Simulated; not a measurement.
## MgGaSiH (built on the sites of a database entry of SrGaSiH): following an unstable mode

Which phase does MgGaSiH (built on the sites of a database entry of SrGaSiH) fall into along its unstable mode, and how much energy does it gain?

Program: an electronic-structure code. Level of theory: DFT PBEsol, scalar-relativistic, plane waves, PAW. Results are calculated unless marked as measured.

The structure was built from a prototype and need not be the compound's stable phase.

## 1. Starting point

Symmetry: P3m1, No. 156, trigonal system. The conventional cell has a = 3.909 Å, b = 3.909 Å, c = 4.673 Å, α = 90.00°, β = 90.00°, γ = 120.00°. Mg has 3 H at 2.29 Å and 3 Si at 2.87 Å nearest. Ga has 1 H at 1.69 Å and 3 Si at 2.40 Å nearest. Nearest to Si lie 3 Ga at 2.40 Å and 3 Mg at 2.87 Å. Nearest to H lie 1 Ga at 1.69 Å. Farther neighbours are not listed.

## 2. The dispersion

The cell comes from relaxations at this level that are not shown. Stability and thermal properties need the whole zone. Linear response on a 3×3×2 q mesh gives force constants as far as a supercell of that size would.

input.yaml

```yaml
crystal:
  lattice:
    - [3.908604805, -3.1356e-06, 0.0]
    - [-1.954299687, 3.3849526223, 0.0]
    - [0.0, 0.0, 4.6734260743]
  atoms:
    - { symbol: Mg, position: [0.0, 0.0, 0.0131644992] }
    - { symbol: Ga, position: [0.6666666667, 0.3333333333, 0.5653040007] }
    - { symbol: Si, position: [0.3333333333, 0.6666666667, 0.3909413631] }
    - { symbol: H, position: [0.6666666667, 0.3333333333, 0.9274901371] }
kpoints:
  mp_grid: { grid: [12, 12, 8] }
hamiltonian:
  xc: pbesol
scf:
  occupations: { method: methfessel_paxton, width: 0.15 }
output:
  eigenvalues: true
phonons:
  method: dfpt
  qmesh: [3, 3, 2]
  temperatures: { t_max: 1000, t_step: 50 }
  qpath:
    path:
      - [[0.0, 0.0, 0.0], [0.5, 0.0, 0.0], [0.33333333, 0.33333333, 0.0], [0.0, 0.0, 0.0], [0.0, 0.0, 0.5], [0.5, 0.0, 0.5], [0.33333333, 0.33333333, 0.5], [0.0, 0.0, 0.5]]
      - [[0.5, 0.0, 0.5], [0.5, 0.0, 0.0]]
      - [[0.33333333, 0.33333333, 0.5], [0.33333333, 0.33333333, 0.0]]
    npoints: 10
```

Command:

```
$ dft run input.yaml --threads 4 --pin off --max-ram 7168MiB --backend cpu --events-out ev --progress --plain --runs-dir out
```

Numbers of over 12 decimals in the logs are rounded to 6 here.

Output:

```text
Warning: phonons: the dynamical matrix that this run interpolates holds no multipole term above the dipole-dipole one, and a site of this crystal is no centre of inversion, so its interpolated transverse optical and acoustic branches and sound speeds can stay off near Gamma, and the density of states and the thermodynamics with them. What a run solves at a wave vector of phonons.qpoints, Gamma apart, where the deck admits one, is free of this, and under fd what a larger phonons.supercell samples
Engine: dft, aarch64-unknown-linux-gnu
Pseudopotentials: kind: paw
Pseudopotential: Mg, paw, valence charge 10, recommended cutoff 420 eV (normal), Mg.paw
Pseudopotential: Ga, paw, valence charge 13, recommended cutoff 420 eV (normal), Ga.paw
Pseudopotential: Si, paw, valence charge 4, recommended cutoff 420 eV (normal), Si.paw
Pseudopotential: H, paw, valence charge 1, recommended cutoff 420 eV (normal), H.paw
Functional definition: PBEsol
  exchange = pbesol_x
  correlation = pbesol_c
Crystal: 4 atoms, lattice volume = 61.831 Å³
Basis set: ecut = 420 eV, 1215 PW (Γ), exchange–correlation on 54×54×64 points (8 copies of the dense FFT grid, shifted against one another)
Bands: 18, of which v1, the nominal top of the filled ones, is band 14 counted from 1 (13 counted from 0)
Symmetry: 6 space group operations
k-points: 131 of 1152 (time reversal used)
Non-local potential: Mg, projectors of the file, l = 0: 3, l = 1: 2, l = 2: 1
Non-local potential: Ga, projectors of the file, l = 0: 2, l = 1: 2, l = 2: 3, l = 3: 1
Non-local potential: Si, projectors of the file, l = 0: 2, l = 1: 2, l = 2: 2
Non-local potential: H, projectors of the file, l = 0: 2, l = 1: 1
PAW form: soft (Blöchl's): semilocal exchange-correlation on the pseudo side does not see the compensation charge
PAW frozen core: Mg, regenerated for the run's functional, and the local potential with it (the file was generated under x = pbe(κ = 0.804, μ = 0.219515), c = pbe(β = 0.066725))
PAW frozen core: Ga, regenerated for the run's functional, and the local potential with it (the file was generated under x = pbe(κ = 0.804, μ = 0.219515), c = pbe(β = 0.066725))
PAW frozen core: Si, regenerated for the run's functional, and the local potential with it (the file was generated under x = pbe(κ = 0.804, μ = 0.219515), c = pbe(β = 0.066725))
PAW one-centre angular grid: Mg, 110 points (default); XC on 64 Gauss nodes
PAW one-centre angular grid: Ga, 590 points (default); XC on 64 Gauss nodes
PAW one-centre angular grid: Si, 110 points (default); XC on 64 Gauss nodes
PAW one-centre angular grid: H, 110 points (default); XC on 64 Gauss nodes
Initial density: superposition of atomic densities (neutral atoms: chi_scale 0, normalization atom), corrected by the library's trained network
Initial wavefunctions: pseudopotential atomic-orbital guess
Functional: x = pbesol(κ = 0.804, μ = 0.123457), c = pbesol(β = 0.046)
SCF iter   1: F=—  HF=-6292.056799 eV  |F-HF|=—  |Δ(HF+E_count)|=         —  Δρ=5.64e-3  dr2=2.18e-2  ethr=1.77e-3  ⟨swp⟩=5.2  Hψ=11559  notcnv=0
preconditioner: auto → Kerker (q_TF=auto, 2.391 Å⁻¹)  [metal: Δε(μ)=0.011 eV  Ē_g=12.842 eV  σ=0.150 eV  W_gap=0.06  n_scr=20 (ndim 8)  ℏωp=21.1 eV  f_vac=0.000  D(μ)=0.64/eV (n_scr^D=2)]
SCF iter   2: F=—  HF=-6292.051419 eV  |F-HF|=—  |Δ(HF+E_count)|=   5.38e-3  S|Δr|=    0.00e0  Δρ=3.31e-3  dr2=9.05e-3  ethr=7.78e-5  ⟨swp⟩=1.0  Hψ=3412  notcnv=0
SCF iter   3: F=—  HF=-6292.048957 eV  |F-HF|=—  |Δ(HF+E_count)|=   2.46e-3  S|Δr|=    0.00e0  Δρ=6.70e-4  dr2=5.63e-4  ethr=3.23e-5  ⟨swp⟩=2.0  Hψ=2974  notcnv=0
SCF iter   4: F=—  HF=-6292.048861 eV  |F-HF|=—  |Δ(HF+E_count)|=   9.63e-5  S|Δr|=    0.00e0  Δρ=5.51e-4  dr2=2.08e-4  ethr=2.01e-6  ⟨swp⟩=2.0  Hψ=3071  notcnv=0
SCF iter   5: F=—  HF=-6292.048812 eV  |F-HF|=—  |Δ(HF+E_count)|=   4.94e-5  S|Δr|=    0.00e0  Δρ=2.03e-4  dr2=2.70e-5  ethr=7.41e-7  ⟨swp⟩=2.0  Hψ=3615  notcnv=0
SCF iter   6: F=—  HF=-6292.048795 eV  |F-HF|=—  |Δ(HF+E_count)|=   1.66e-5  S|Δr|=    0.00e0  Δρ=6.03e-5  dr2=3.45e-6  ethr=9.64e-8  ⟨swp⟩=2.0  Hψ=3613  notcnv=0
SCF iter   7: F=—  HF=-6292.048797 eV  |F-HF|=—  |Δ(HF+E_count)|=   2.29e-6  S|Δr|=    0.00e0  Δρ=1.09e-5  dr2=1.01e-7  ethr=1.23e-8  ⟨swp⟩=2.0  Hψ=2812  notcnv=0
SCF iter   8: F=—  HF=-6292.048795 eV  |F-HF|=—  |Δ(HF+E_count)|=   2.44e-6  S|Δr|=    0.00e0  Δρ=3.64e-6  dr2=8.20e-9  ethr=3.59e-10  ⟨swp⟩=2.8  Hψ=3647  notcnv=0
SCF iter   9: F=—  HF=-6292.048795 eV  |F-HF|=—  |Δ(HF+E_count)|=   1.29e-9  S|Δr|=    0.00e0  Δρ=8.72e-7  dr2=6.32e-10  ethr=2.93e-11  ⟨swp⟩=2.0  Hψ=2895  notcnv=0
SCF iter  10: F=—  HF=-6292.048795 eV  |F-HF|=—  |Δ(HF+E_count)|=  1.09e-10  S|Δr|=    0.00e0  Δρ=1.87e-7  dr2=4.18e-11  ethr=2.26e-12  ⟨swp⟩=2.0  Hψ=3648  notcnv=0
SCF iter  11: F=-6292.048795 eV  HF=-6292.048795 eV  |F-HF|=9.09e-13  |Δ(HF+E_count)|=  8.19e-12  S|Δr|=    0.00e0  Δρ=5.58e-8  dr2=3.12e-12  ethr=1.00e-12  ⟨swp⟩=5.2  Hψ=9756  notcnv=0
SCF 1 converged in 11 iterations: F = -6292.048795 eV  dr2 = 3.12e-12
  greatest PAW one-centre occupation: 1.000 electrons in one spin orbital (limit 2), on the Mg atom at site 0 (counted from 0), in its partial waves of l = 0
Initial density: read from a saved state, or passed on in memory by an earlier SCF of this step, an earlier step, the calling program or the single point that the run made first
iter 1 solved again at ethr=2.41e-7 eV; its pass at ethr=3.10e-3 eV (dr2=6.74e-5 eV) is discarded
SCF iter   1: F=—  HF=-6292.048794 eV  |F-HF|=—  |Δ(HF+E_count)|=         —  Δρ=5.68e-7  dr2=1.19e-10  ethr=2.41e-7  ⟨swp⟩=3.0  Hψ=17889  notcnv=0
eigensolver tolerance schedule: the retry pair's looser diagonalisation over-reported the residual by 568772.77 of it (diagonalisation noise at an unbounded share of the residual, at the tolerance the schedule requests for it); recorded, not acted on — ethr = c·dr2/N_el stays at c = 1.0e-1
preconditioner: auto → Kerker (q_TF=auto, 2.391 Å⁻¹)  [metal: Δε(μ)=0.033 eV  Ē_g=12.877 eV  σ=0.150 eV  W_gap=0.19  n_scr=20 (ndim 8)  ℏωp=21.1 eV  f_vac=0.000  D(μ)=0.62/eV (n_scr^D=2)]
SCF iter   2: F=—  HF=-6292.048795 eV  |F-HF|=—  |Δ(HF+E_count)|=   1.25e-6  S|Δr|=    0.00e0  Δρ=2.77e-7  dr2=2.37e-11  ethr=1.00e-12  ⟨swp⟩=3.7  Hψ=6169  notcnv=0
SCF iter   3: F=—  HF=-6292.048795 eV  |F-HF|=—  |Δ(HF+E_count)|=  1.55e-11  S|Δr|=    0.00e0  Δρ=1.74e-7  dr2=1.05e-11  ethr=1.00e-12  ⟨swp⟩=3.2  Hψ=6603  notcnv=0
SCF iter   4: F=-6292.048795 eV  HF=-6292.048795 eV  |F-HF|=3.64e-12  |Δ(HF+E_count)|=    0.00e0  S|Δr|=    0.00e0  Δρ=1.01e-7  dr2=3.79e-12  ethr=1.00e-12  ⟨swp⟩=2.0  Hψ=4653  notcnv=0
SCF 2 converged in 4 iterations: F = -6292.048795 eV  dr2 = 3.79e-12
phonons: the bands overlap, so this run is a metal and interpolates without the dipole-dipole term. If the crystal is really an insulator or semiconductor, its LO-TO splitting is missing
NSCF: frozen V_eff on 131 k-points
NSCF: frozen V_eff on 580 k-points
DFPT response loops at q = (0, 0, 0) (fractional): preconditioner auto → Kerker (q_TF=auto, 2.391 Å⁻¹) (partly filled bands, converged f_vac=0.000); β = 1.00, the filter's whole step (`scf.mixing.beta` (0.50) is not read by the response loops under this deck's `scf.mixing.preconditioner`; to damp them name `kerker` or `kerker_dos`, under which they read `scf.mixing.beta`, and type it under 1.00, their step now; both keys bind the ground state too); Broyden in place of MSR1
NSCF: frozen V_eff on 1160 k-points
DFPT response loops at q = (0, 0, -0.5) (fractional): mixed as the last ones told, above
NSCF: frozen V_eff on 2304 k-points
DFPT response loops at q = (0, 0.333333, 0) (fractional): mixed as the last ones told, above
NSCF: frozen V_eff on 2304 k-points
DFPT response loops at q = (0, 0.333333, -0.5) (fractional): mixed as the last ones told, above
NSCF: frozen V_eff on 2304 k-points
DFPT response loops at q = (0.333333, 0.333333, 0) (fractional): mixed as the last ones told, above
NSCF: frozen V_eff on 2304 k-points
DFPT response loops at q = (0.333333, 0.333333, -0.5) (fractional): mixed as the last ones told, above
SCF converged after 11 iterations
Stability not checked: this state was not tested for a lower state beside it, because cold or Methfessel-Paxton smearing, or corrected tetrahedra, fill the levels in a way that the test cannot read (fill_not_monotonic; see scf.lower_state_search)
Free energy (F): -6292.048795 eV
Harris-Foulkes:  -6292.048795 eV  (|F-HF|=9.09e-13)
Internal energy: -6292.048520 eV  (E = F + TS)
E sigma→0 (E₀):  -6292.048726 eV
Entropy (-TS):   -0.000275 eV (-0.069 meV/atom)
Fermi energy:    7.290126 eV
--- Per-component energies (eV) ---
  E_band       = -403.247079
  E_kinetic    = 245.171310
  E_local      = -3740.889591  (includes V_loc(G=0)·N_el)
  E_nonlocal   = 547.890037
  E_hartree    = 1568.817856
  E_xc         = -161.278073
  E_vxc        = -154.344387  (∫ρ·V_xc dr)
  E_paw        = -2728.537768  (= ΣΔE_a)
  E_vpaw       = -438.708949  (= ΣTr[D̂ρ^β])
  E_aug_tail   = -0.001200  (compensation charges beyond the density's cutoff)
  E_ewald      = -2024.174490
  E_core_change = 0.953401  (= ΣΔE_core)
  E_smearing   = -0.000275  (= −TS)
  E_closure    = 0.000000  (closes the sum)
  Σ components = -6292.048795   (vs F -6292.048795, Δ=0.00e0)
--- Band table (eV; the first three rows and the last of 131) ---
  k-point 0: bands = [... 10 lower, 2.2230, 4.1050, 7.4674, 7.4674, 9.3621, 10.1789, 10.1789, 11.7476]
  k-point 1: bands = [... 10 lower, 1.5116, 4.9095, 7.5081, 7.5081, 9.5177, 10.2392, 10.2392, 11.6528]
  k-point 2: bands = [... 10 lower, 0.4551, 6.1892, 7.6123, 7.6123, 9.9853, 10.4015, 10.4015, 11.3361]
  k-point 130: bands = [... 10 lower, 0.2062, 2.0023, 3.2288, 4.7070, 6.1517, 12.8065, 13.7563, 14.1704]
--- Phonons (Γ-DFPT): 8 representative perturbations + reference (Σ response iterations 28) ---
  ASR residual: 1.883e-5 → 0.000e0 eV/Å²; symmetrization residual: 2.084e-6 eV/Å²
  ASR residual per site (eV/Å²): 1.68e-5 1.88e-5 1.33e-5 3.47e-6
  Γ frequencies (cm⁻¹): 0.00 0.00 0.00 110.39 110.39 150.47 230.17 318.40 318.40 446.28 446.28 1340.99
--- Phonons (arbitrary-q DFPT): 6 irreducible q on the 3×3×2 mesh ---
  q = [0.0000, 0.0000, 0.0000] (star 1, of the zone-centre solve; hermiticity 2.33e-7, symmetrization 1.17e-7): -0.00 -0.00 0.00 110.39 110.39 150.47 230.17 318.40 318.40 446.28 446.28 1340.99
  q = [0.0000, 0.0000, -0.5000] (star 1, 8 solved perturbations in 2844 linear systems a pass and spin channel, the states on 580 of 1152 k-point pairs; hermiticity 5.76e-5, symmetrization 7.69e-6): 61.65 61.65 103.24 103.24 108.00 158.47 253.61 321.57 321.57 482.13 482.13 1397.63
  q = [0.0000, 0.3333, 0.0000] (star 6, 12 solved perturbations in 11712 linear systems a pass and spin channel, the states on 1152 of 1152 k-point pairs; hermiticity 7.18e-8, symmetrization 2.24e-7): -24.65 74.49 84.02 93.63 141.62 156.12 243.80 308.70 347.85 416.04 526.77 1371.65
  q = [0.0000, 0.3333, -0.5000] (star 6, 12 solved perturbations in 11712 linear systems a pass and spin channel, the states on 1152 of 1152 k-point pairs; hermiticity 1.39e-7, symmetrization 2.82e-7): -35.08 33.58 69.93 121.15 130.65 169.24 229.87 340.44 349.10 472.58 492.26 1336.10
  q = [0.3333, 0.3333, 0.0000] (star 2, 8 solved perturbations in 5456 linear systems a pass and spin channel, the states on 1152 of 1152 k-point pairs; hermiticity 8.08e-8, symmetrization 2.07e-7): -402.31 47.26 74.83 89.85 133.18 165.00 169.92 239.59 326.71 383.42 541.84 1378.74
  q = [0.3333, 0.3333, -0.5000] (star 2, 8 solved perturbations in 5456 linear systems a pass and spin channel, the states on 1152 of 1152 k-point pairs; hermiticity 1.04e-5, symmetrization 2.29e-6): -49.05 44.86 107.82 111.46 130.54 158.70 225.28 333.44 359.41 440.68 498.63 1311.65
  sum rule: each row above includes the acoustic sum rule's correction from the zone centre's row sums; it moved no ω² by more than (0.97 cm⁻¹)²
  mesh force constants: q→R imaginary residual 0.00e0; ASR residual 1.883e-5 → 0.000e0 eV/Å²; symmetrization residual 3.553e-15 eV/Å²
  interpolated dispersion: 93 rows × 12 modes
  density of states and harmonic sums: on the 18×18×14 q-mesh, interpolated from the force constants of a 3×3×2 supercell (no non-analytic term)
  largest difference from the sums on the solved wave vectors: F 1.01e-1 eV, S 1.35e-4 and C_V 3.59e-5 eV/K
  zero-point energy: 0.230583 eV/cell   skipped modes (ω ≤ 0): 288, of them read as no rigid motion or as one in doubt: 285 (6.620e-1 modes/cell left out, lowest -402.31 cm⁻¹)   left out of the sums: 5.52e-2 of the cell's modes: C_V's classical limit lies that fraction below 3 k_B per atom; for a crystal, a wire or a layer, F and S can be off by more, and a phonons.interpolated_qmesh denser along its periods is the remedy for the sampling
```

Wall time 21 min (4 threads of Arm Neoverse V1, shared host); peak memory 2.9 GiB.

This step gave:

- volume per atom: 15.46 Å³
- gap on the k-mesh: 0 eV
- sum-rule residual before enforcement: 1.88e-5 eV/Å²
- lowest frequency on the path: -402.3 cm⁻¹
- point group: 3m
- highest frequency on the path or at a solved wavevector: 1398 cm⁻¹
- highest optical mode at the zone centre (no LO-TO term): 1341 cm⁻¹
- lowest optical zone-centre mode: 110.4 cm⁻¹
- lowest mode on the q mesh (acoustic modes at Γ apart): -402.3 cm⁻¹

Frequencies (cm⁻¹) solved at each irreducible wavevector; negative means imaginary. Frequencies by wavevector, by row:

```csv
q in reciprocal lattice units,star,mode 1,mode 2,mode 3,mode 4,mode 10,mode 11,mode 12
0 0 0,1,0,0,0,110.4,446.3,446.3,1341
0 0 -0.5,1,61.6,61.6,103.2,103.2,482.1,482.1,1398
0 0.3333 0,6,-24.6,74.5,84,93.6,416,526.8,1372
0 0.3333 -0.5,6,-35.1,33.6,69.9,121.2,472.6,492.3,1336
0.3333 0.3333 0,2,-402.3,47.3,74.8,89.8,383.4,541.8,1379
0.3333 0.3333 -0.5,2,-49,44.9,107.8,111.5,440.7,498.6,1312
```

Interpolated from a 3×3×2 q mesh. The phonon branches at the labelled points (cm⁻¹):

```csv
point,branch 1,branch 2,branch 3,branch 4,branch 9,branch 10,branch 11,branch 12
Γ,0,0,0,110,318,446,446,1341
halfway,32,66,82,104,342,442,520,1363
M,-83,64,78,107,350,389,514,1379
halfway,-272,58,74,109,335,384,541,1379
K,-402,47,75,90,327,383,542,1379
halfway,-44,72,84,106,340,408,544,1367
Γ,0,0,0,110,318,446,446,1341
halfway,42,42,74,108,320,464,464,1370
A,62,62,103,103,322,482,482,1398
halfway,40,46,71,114,341,477,491,1356
L,-68,-6,74,128,356,467,492,1317
halfway,-61,62,72,117,358,453,497,1315
H,-49,45,108,112,359,441,499,1312
halfway,11,60,83,96,346,472,493,1346
A,62,62,103,103,322,482,482,1398
jump to L,-68,-6,74,128,356,467,492,1317
halfway,-30,46,71,108,352,428,491,1349
M,-83,64,78,107,350,389,514,1379
jump to H,-49,45,108,112,359,441,499,1312
halfway,-140,44,60,130,330,390,520,1346
K,-402,47,75,90,327,383,542,1379
```

Symmetry leaves 6 wavevectors to solve. The lowest mode among them, the acoustic zeros apart, lies at q = (0.333, 0.333, 0) and is imaginary, 402.3i cm⁻¹, so the energy falls along it.

## 3. The mode frozen in, largest atomic shift 0 Å

The mode followed lies at q = (0.333, 0.333, 0) with frequency 402.3i cm⁻¹, the softest among the wavevectors solved. At small amplitude the distorted cell has space group no. 157 by a symmetry search on the positions. The undistorted cell that holds it gives the zero of energy on the same k mesh.

System of this step: MgGaSiH (built on the sites of a database entry of SrGaSiH). It takes space group P3m1 (No. 156, trigonal). The conventional cell has a = 3.909 Å, b = 3.909 Å, c = 4.673 Å, α = 90.00°, β = 90.00°, γ = 120.00°. Mg has 3 H at 2.29 Å and 3 Si at 2.87 Å nearest. Nearest to Ga lie 1 H at 1.69 Å and 3 Si at 2.40 Å. Nearest to Si lie 3 Ga at 2.40 Å and 3 Mg at 2.87 Å. H has 1 Ga at 1.69 Å nearest. Farther neighbours are not listed.

input.yaml

```yaml
crystal:
  lattice:
    - [0.0, 0.0, 4.6734260743]
    - [5.8629044921, -3.3849557578, 0.0]
    - [5.862909923, 3.3849463512, 0.0]
  atoms:
    - { symbol: Mg, position: [0.0131644992, 0.6666666667, 0.6666666667] }
    - { symbol: Mg, position: [0.0131644992, 0.0, 0.0] }
    - { symbol: Mg, position: [0.0131644992, 0.3333333333, 0.3333333333] }
    - { symbol: Ga, position: [0.5653040007, 1.0, 0.3333333333] }
    - { symbol: Ga, position: [0.5653040007, 0.3333333333, 0.6666666667] }
    - { symbol: Ga, position: [0.5653040007, 0.6666666667, 0.0] }
    - { symbol: Si, position: [0.3909413631, 0.6666666667, 0.3333333333] }
    - { symbol: Si, position: [0.3909413631, 0.0, 0.6666666667] }
    - { symbol: Si, position: [0.3909413631, 0.3333333333, 0.0] }
    - { symbol: H, position: [0.9274901371, 1.0, 0.3333333333] }
    - { symbol: H, position: [0.9274901371, 0.3333333333, 0.6666666667] }
    - { symbol: H, position: [0.9274901371, 0.6666666667, 0.0] }
kpoints:
  mp_grid: { grid: [8, 6, 6] }
hamiltonian:
  xc: pbesol
scf:
  occupations: { method: methfessel_paxton, width: 0.15 }
output:
  forces: true
  stress: true
  eigenvalues: true
```

Output:

```text
[...]
Crystal: 12 atoms, lattice volume = 185.494 Å³
Basis set: ecut = 420 eV, 3603 PW (Γ), exchange–correlation on 64×96×96 points (8 copies of the dense FFT grid, shifted against one another)
Bands: 54, of which v1, the nominal top of the filled ones, is band 42 counted from 1 (41 counted from 0)
Symmetry: 18 space group operations
[...]
k-point 0: bands = [... 38 lower, 6.8704, 6.8704, 7.4725, 7.4725, 8.4458, 8.4458, 9.3635, 9.5961, ... 8 higher]
  k-point 1: bands = [... 38 lower, 6.5019, 6.5104, 6.6732, 7.0704, 8.3513, 8.6911, 9.1364, 9.3295, ... 8 higher]
  k-point 2: bands = [... 38 lower, 5.2495, 5.7829, 6.0352, 6.4175, 8.0688, 8.5085, 9.3666, 9.4292, ... 8 higher]
  k-point 43: bands = [... 38 lower, 5.2678, 6.2085, 6.2085, 6.2085, 8.7908, 8.7908, 8.7908, 9.5503, ... 8 higher]
[key lines of the parts left out:]
SCF converged after 8 iterations
Free energy (F): -18876.148210 eV
Fermi energy:    7.309346 eV
P = ⅓ Tr σ = -0.0435 GPa (-0.435 kbar)
```

It took 15 s on 4 threads; peak memory 0.7 GiB; 60 s of CPU time.

Numbers from this step:

```
pressure                         : -0.04355 GPa
energy from the undistorted cell : 0 meV/atom
```

The run ends at a pressure of -0.04 GPa, with forces up to 0.024 eV/Å.

[end of part 1 of 2]

[Logs are printed without paths, hosts, clocks, repeated set-up lines and the standing remarks that a program may print on its own settings, such as how far it seeks lower states.]

[Hosts, paths, dates, database ids (printed as entryN), source tags and the programs' standing remarks are cut or masked in the printed files.]
